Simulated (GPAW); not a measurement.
# The basis that the transmission of a Sn chain with a Ti atom bridging one bond needs, part 2 of 2

How well does a Sn chain with a Ti atom bridging one bond conduct at low bias, and how far do basis and functional move the answer?

GPAW 26.7.0; GPAW LCAO, PAW setups; Landauer transmission from Green's functions with principal layers (ASE), zero bias.

So far, transmission at the Fermi level (one spin): step 2 (double-zeta polarised basis, PBE, GPAW) 1.68; step 3 (basis szp(dzp), PBE, GPAW) 1.68; step 4 (basis sz(dzp), PBE, GPAW) 1.57; step 5 (LDA) 1.73.

## 8. Potential alignment off, grid spacing 0.16

Without the shift, lead and junction are matched by their Fermi levels alone. The real-space grid carries density and potential; a coarse one breaks translation symmetry along the lead and scatters electrons that should pass.

This step: GPAW LCAO, PAW setups; Landauer transmission from Green's functions with principal layers (ASE), zero bias (GPAW 26.7.0).

Input file run.py:

```python
import json
import numpy as np
from ase import Atoms
from ase.transport.calculators import TransportCalculator
from gpaw import GPAW, FermiDirac
from gpaw.lcao.tools import get_lcao_hamiltonian
from scipy.linalg import eigh

# The junction with lead layers at both ends, along the third cell vector
device = Atoms(
    ['Sn', 'Sn', 'Sn', 'Sn', 'Sn', 'Ti', 'Sn', 'Sn', 'Sn', 'Sn', 'Sn'],
    positions=[
        [4.50000, 4.50000, 1.37500],
        [4.50000, 4.50000, 4.12500],
        [4.50000, 4.50000, 6.87500],
        [4.50000, 4.50000, 9.62500],
        [4.50000, 4.50000, 12.37500],
        [6.50263, 4.50000, 13.85000],
        [4.50000, 4.50000, 15.32500],
        [4.50000, 4.50000, 18.07500],
        [4.50000, 4.50000, 20.82500],
        [4.50000, 4.50000, 23.57500],
        [4.50000, 4.50000, 26.32500]],
    cell=[[9.0, 0.0, 0.0], [0.0, 9.0, 0.0], [0.0, 0.0, 27.7]],
    pbc=True)

# One principal layer of the lead: the first 3 atoms of the device
lead = Atoms(
    ['Sn', 'Sn', 'Sn'],
    positions=[
        [4.50000, 4.50000, 1.37500],
        [4.50000, 4.50000, 4.12500],
        [4.50000, 4.50000, 6.87500]],
    cell=[[9.0, 0.0, 0.0], [0.0, 9.0, 0.0], [0.0, 0.0, 8.25]],
    pbc=True)

settings = dict(mode='lcao', basis='dzp', xc='PBE', h=0.16,
                occupations=FermiDirac(0.1), maxiter=250,
                mixer=dict(beta=0.1, nmaxold=8, weight=100.0),
                convergence=dict(density=0.0001))
energies = np.arange(-3, 3 + 1e-9, 0.075)
eta = 0.0001
n1, n2 = 1, 1
# k and -k transmit alike, so half of the mesh across the current serves
mesh = [(i, j) for i in range(n1) for j in range(n2) if (i, j) <= (-i % n1, -j % n2)]
weights = np.array([1 if (i, j) == (-i % n1, -j % n2) else 2 for i, j in mesh]) / (n1 * n2)

# [... helper functions left out ...]
fermi_lead = ground_state(lead, (1, 1, 14), 'lead.txt')
fermi_device = ground_state(device, (1, 1, 3), 'device.txt')
# [... loop over the mesh left out, but for ...]
        # Lead and device are aligned by their Fermi levels alone
        shift = 0.0
# [...]
kT = 8.617333e-5 * 500
bias = [0.1, 0.2, 0.5, 1.0, 1.5, 2.0]
# [... integrals and printing left out ...]
```

Command:

```bash
$ OMP_NUM_THREADS=1 OPENBLAS_NUM_THREADS=1 python run.py
```

Output:

```text
basis functions: device 259, principal layer 69
Fermi level: lead -2.9468 eV, device -2.6450 eV; lead shifted by 0.0000 eV
largest coupling past the next layer 3.84e-07 eV, largest misfit of the first layer 0.087 eV
  E-E_F (eV)   T (one spin)  [channel counts left out]
    -3.000    1.9350e-08
    -2.925    2.4713e-08
    -2.850    5.2650e-08
    -2.775    2.8602e-07
    -2.700    1.1526e-03
    -2.625    9.7649e-01
    -2.550    9.9879e-01
    -2.475    9.9731e-01
    -2.400    9.9123e-01
    -2.325    9.8404e-01
    -2.250    9.7666e-01
    -2.175    9.6935e-01
    -2.100    9.6212e-01
    -2.025    9.5492e-01
    -1.950    9.4763e-01
    -1.875    9.4011e-01
[...]
2.475    2.2023e+00
     2.550    2.1728e+00
     2.625    2.1433e+00
     2.700    2.1145e+00
     2.775    2.0866e+00
     2.850    2.0597e+00
     2.925    2.0336e+00
     3.000    2.0081e+00
conductance at 500 K: 1.645 G0 a cell; thermopower 16.39 uV/K
current from the zero-bias T(E) at 0.1 V: 12.726 uA
current from the zero-bias T(E) at 0.2 V: 25.338 uA
current from the zero-bias T(E) at 0.5 V: 61.7 uA
current from the zero-bias T(E) at 1.0 V: 120.63 uA
current from the zero-bias T(E) at 1.5 V: 176.15 uA
current from the zero-bias T(E) at 2.0 V: 224.21 uA
```

It took 2.7 min on 1 thread of Arm Neoverse N1, shared host; peak memory 1.8 GiB.

Numbers from this step:

```yaml
conductance: 1.645 G₀
largest_coupling_past_the_next_principal_layer: 3.84e-7 eV
largest_misfit_of_the_first_principal_layer: 0.08716 eV
shift_that_aligns_the_lead: 0 eV
transmission_at_the_fermi_level_one_spin: 1.670
```

One spin. The transmission, zone mean by energy, zero at the Fermi level:

energy (eV), transmission, zone mean and a bar:
```
    -3.00       0.00 
    -2.77       0.00 
    -2.55       1.00 ###########
    -2.40       0.99 ###########
    -2.17       0.97 ###########
    -1.95       0.95 ###########
    -1.73       0.92 ###########
    -1.57       0.90 ##########
    -1.35       0.86 ##########
    -1.12       0.76 #########
    -0.90       0.44 #####
    -0.75       1.47 #################
    -0.53       2.09 ########################
    -0.45       2.11 ########################
    -0.30       2.06 ########################
    -0.07       1.82 #####################
     0.00       1.67 ###################
     0.07       1.48 #################
     0.30       0.76 #########
     0.38       1.16 #############
     0.53       0.89 ##########
     0.75       1.35 ###############
     0.90       2.05 #######################
     1.12       2.59 ##############################
     1.27       2.63 ##############################
     1.35       2.59 ##############################
     1.57       1.92 ######################
     1.73       2.00 #######################
     1.95       2.28 ##########################
     2.10       2.30 ##########################
     2.17       2.30 ##########################
     2.40       2.23 #########################
     2.55       2.17 #########################
     2.77       2.09 ########################
     3.00       2.01 #######################
```

Not self-consistent under bias; the bias window is split evenly. Table of current through one cell, from the zero-bias transmission by bias:

| bias (V) | current through one cell, from the zero-bias transmission (μA) |
| --- | --- |
| 0.100 | 12.7 |
| 0.200 | 25.3 |
| 0.500 | 61.7 |
| 1.000 | 121 |
| 1.500 | 176 |
| 2.000 | 224 |

Table of transmission of the three most open eigenchannels by energy, zero at the Fermi level:

```
energy (eV)  channel 1  channel 2  channel 3
    -2.7750     2.9e-7          0          0
    -2.4750      0.997          0          0
    -2.2500      0.977          0          0
    -2.0250      0.955          0          0
    -1.7250      0.924          0          0
    -1.5000      0.891          0          0
    -1.2750      0.835          0          0
    -0.9750      0.611    1.3e-11    1.0e-11
    -0.7500      0.688      0.525      0.258
    -0.5250      0.969      0.853      0.270
    -0.2250      0.950      0.869      0.188
     0.0000      0.825      0.721      0.124
     0.2250      0.674      0.287     0.0820
     0.5250      0.636      0.151      0.107
     0.7500      0.543      0.483      0.328
     0.9750      0.932      0.790      0.617
     1.2750      0.959      0.935      0.734
     1.5000      0.984      0.884      0.342
     1.7250      0.965      0.870      0.162
     2.0250      0.929      0.873      0.498
     2.2500      0.922      0.886      0.472
     2.4750      0.924      0.908      0.371
     2.7750      0.948      0.927      0.211
     3.0000      0.982      0.928     0.0982
```

The conductance, 1.64 G₀, lies 0.5 % below that of the dzp run.

## 9. Temperature 30

Temperature enters only through the Fermi window.

Edit run.py of step 8 so:

```diff
@@ -36,3 +36,3 @@
 
-settings = dict(mode='lcao', basis='dzp', xc='PBE', h=0.16,
+settings = dict(mode='lcao', basis='dzp', xc='PBE', h=0.2,
                 occupations=FermiDirac(0.1), maxiter=250,
@@ -51,6 +51,6 @@
 # [... loop over the mesh left out, but for ...]
-        # Lead and device are aligned by their Fermi levels alone
-        shift = 0.0
+        # Shift the lead onto the potential of the device's first layer
+        shift = ((H[:, 0, 0] - H0[:, 0, 0]) / S0[0, 0]).real.mean()
 # [...]
-kT = 8.617333e-5 * 500
+kT = 8.617333e-5 * 30
 bias = [0.1, 0.2, 0.5, 1.0, 1.5, 2.0]
```

Output:

```text
basis functions: device 259, principal layer 69
Fermi level: lead -2.9469 eV, device -2.6452 eV; lead shifted by 0.0170 eV
largest coupling past the next layer 3.84e-07 eV, largest misfit of the first layer 0.070 eV
  E-E_F (eV)   T (one spin)  [channel counts left out]
    -3.000    1.9369e-08
    -2.925    2.2969e-08
    -2.850    4.4409e-08
    -2.775    1.9055e-07
    -2.700    3.2130e-05
    -2.625    9.3685e-01
    -2.550    9.9432e-01
    -2.475    9.9911e-01
    -2.400    9.9453e-01
    -2.325    9.8748e-01
    -2.250    9.7977e-01
    -2.175    9.7195e-01
    -2.100    9.6418e-01
    -2.025    9.5643e-01
    -1.950    9.4861e-01
    -1.875    9.4058e-01
[...]
2.475    2.2078e+00
     2.550    2.1763e+00
     2.625    2.1433e+00
     2.700    2.1101e+00
     2.775    2.0781e+00
     2.850    2.0487e+00
     2.925    2.0233e+00
     3.000    2.0021e+00
conductance at 30 K: 1.6796 G0 a cell; thermopower 1.028 uV/K
current from the zero-bias T(E) at 0.1 V: 12.95 uA
current from the zero-bias T(E) at 0.2 V: 25.755 uA
current from the zero-bias T(E) at 0.5 V: 62.168 uA
current from the zero-bias T(E) at 1.0 V: 120.62 uA
current from the zero-bias T(E) at 1.5 V: 178.25 uA
current from the zero-bias T(E) at 2.0 V: 224.15 uA
```

Run time: 1.9 min. Hardware: 1 thread; peak memory 1 GiB.

This step gave:

```yaml
conductance: 1.680 G₀
largest_misfit_of_the_first_principal_layer: 0.06993 eV
shift_that_aligns_the_lead: 0.01696 eV
transmission_at_the_fermi_level_one_spin: 1.681
```

One spin. The transmission, zone mean by energy, zero at the Fermi level:

```csv
energy (eV),"transmission, zone mean"
-3.00,1.9e-8
-2.85,4.4e-8
-2.70,3.2e-5
-2.55,0.994
-2.48,0.999
-2.33,0.987
-2.17,0.972
-2.02,0.956
-1.88,0.941
-1.73,0.923
-1.57,0.902
-1.35,0.856
-1.20,0.803
-1.05,0.703
-0.90,0.445
-0.75,1.67
-0.60,2.00
-0.45,2.11
-0.38,2.10
-0.23,2.01
-0.07,1.83
0.00,1.68
0.07,1.48
0.23,1.03
0.38,1.14
0.60,0.953
0.75,1.36
0.90,2.06
1.05,2.50
1.20,2.62
1.27,2.62
1.35,2.58
1.57,1.92
1.73,1.99
1.88,2.22
2.02,2.30
2.10,2.30
2.17,2.30
2.33,2.26
2.55,2.18
2.70,2.11
2.85,2.05
3.00,2.00
```

Not self-consistent under bias; the bias window is split evenly. Table of current through one cell, from the zero-bias transmission by bias:

```
bias (V)  current through one cell, from the zero-bias transmission (μA)
   0.100                                                            12.9
   0.200                                                            25.8
   0.500                                                            62.2
   1.000                                                             121
   1.500                                                             178
   2.000                                                             224
```

Table of transmission of the three most open eigenchannels by energy, zero at the Fermi level:

| energy (eV) | channel 1 | channel 2 | channel 3 |
| --- | --- | --- | --- |
| -3.00 | 1.9e-8 | 0 | 0 |
| -2.77 | 1.9e-7 | 0 | 0 |
| -2.55 | 0.994 | 0 | 0 |
| -2.40 | 0.995 | 0 | 0 |
| -2.17 | 0.972 | 0 | 0 |
| -1.95 | 0.949 | 0 | 0 |
| -1.73 | 0.923 | 0 | 0 |
| -1.57 | 0.902 | 0 | 0 |
| -1.35 | 0.856 | 0 | 0 |
| -1.12 | 0.762 | 0 | 0 |
| -0.90 | 0.445 | 3.0e-10 | 1.2e-10 |
| -0.75 | 0.751 | 0.654 | 0.269 |
| -0.53 | 0.961 | 0.845 | 0.268 |
| -0.30 | 0.976 | 0.877 | 0.209 |
| -0.07 | 0.846 | 0.837 | 0.148 |
| 0.00 | 0.821 | 0.733 | 0.127 |
| 0.07 | 0.787 | 0.589 | 0.108 |
| 0.30 | 0.462 | 0.186 | 0.0885 |
| 0.53 | 0.634 | 0.152 | 0.107 |
| 0.75 | 0.547 | 0.487 | 0.329 |
| 0.90 | 0.758 | 0.714 | 0.584 |
| 1.12 | 0.993 | 0.901 | 0.692 |
| 1.35 | 0.976 | 0.910 | 0.694 |
| 1.57 | 0.981 | 0.871 | 0.0638 |
| 1.73 | 0.965 | 0.866 | 0.162 |
| 1.95 | 0.934 | 0.874 | 0.463 |
| 2.17 | 0.921 | 0.887 | 0.488 |
| 2.40 | 0.921 | 0.902 | 0.414 |
| 2.55 | 0.923 | 0.913 | 0.340 |
| 2.77 | 0.938 | 0.926 | 0.214 |
| 3.00 | 0.983 | 0.928 | 0.0907 |

With these changes, and at 30 K in place of 500 K, the conductance is 1.68 G₀ against 1.65 in the dzp run; T at the Fermi level, which temperature doesn't enter, is 1.68 against 1.68.

## 10. Results

| Property | Result |
| --- | --- |
| conductance | 1.65 G₀ |
| transmission at the Fermi level, mean of the spins | 1.68 |

What this shows: In the dzp basis the junction conducts 1.65 G₀ at 500 K, with T = 1.68 a spin at the Fermi level; the sz basis reaches that conductance within 10 %. At the Fermi level the three most open eigenchannels pass 0.82, 0.73 and 0.13. Measured against the first run (dzp), the nearest curve is that of dzp-LDA (r.m.s. 0.082) and the farthest that of sz (0.25). Over the compared runs wall time goes from 46 s (sz) to 105 s (dzp), on a shared host. The geometry was built from estimated bond lengths and not relaxed, so the numbers describe this model structure. The run had no spin polarisation, so a magnetic state, which chains and small molecules with open shells often have, wasn't tested. Spin-orbit coupling is left out, which matters for the heavy atoms here. An evenly spaced straight chain is an idealisation: free chains tend to dimerise, zigzag or, where a band edge lies near the Fermi level, turn magnetic. The currents use the zero-bias T(E) throughout, which holds only while the bias is small against the distance to the nearest feature. The thermopower isn't quoted: it samples T(E) farther from the Fermi level than the conductance does, and the energy grid wasn't tested for it.

[Logs are printed without paths, hosts, clocks, repeated set-up lines and the standing remarks that a program may print on its own settings, such as how far it seeks lower states.]

[Hosts, paths, dates, database ids (printed as entryN), source tags and the programs' standing remarks are cut or masked in the printed files.]
